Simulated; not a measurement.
**linear Bi chain under tension and compression**

The cell holds 1 atom: 1 Bi. Cell: a = 7.500 Å, b = 7.500 Å, c = 2.855 Å, α = 90.0°, β = 90.0°, γ = 90.0°. Vacuum lies along a and b. The structure's axis is c.

```
method                           : DFT PBE, plane waves, PAW; relaxation of a chain's period (and 1 further level or step)
program                          : unnamed code
settings of one run              : cutoff 420 eV, 1×1×30 k-mesh, Fermi-Dirac occupations, smearing width 0.05 eV, collinear spin, starting moments 0.5 μB
cost                             : 11 runs, 2.7 min in all on 4 threads of Arm Neoverse V2, shared host (the runs of this entry)
notes                            : Values taken over the cell’s volume include its vacuum. The program’s warnings: filled band counts differ across k points and seeded moment not kept. Spin-orbit coupling is left out. Spin-orbit coupling is left out, which matters for the bands of heavy atoms. The lead’s cell of one atom keeps the chain straight and evenly spaced; a zigzag or dimerised form may lie lower.
relaxed cell length              : 2.855 Å
conductance at period × 0.88     : 3.00 G₀
conductance at period × 1.0      : 3.00 G₀
conductance at period × 1.13     : 3.00 G₀
conductance at period × 1.3      : 3.00 G₀
absolute moment at period × 0.88 : 0 μB
absolute moment at period × 1.0  : 0 μB
absolute moment at period × 1.3  : 0 μB
```

No moment survives at any length. Transport is coherent and elastic here: the atoms are frozen, so scattering by vibrations plays no part.

[Logs are printed without paths, hosts, clocks, repeated set-up lines and the standing remarks that a program may print on its own settings, such as how far it seeks lower states.]

[Hosts, paths, dates, database ids (printed as entryN), source tags and the programs' standing remarks are cut or masked in the printed files.]
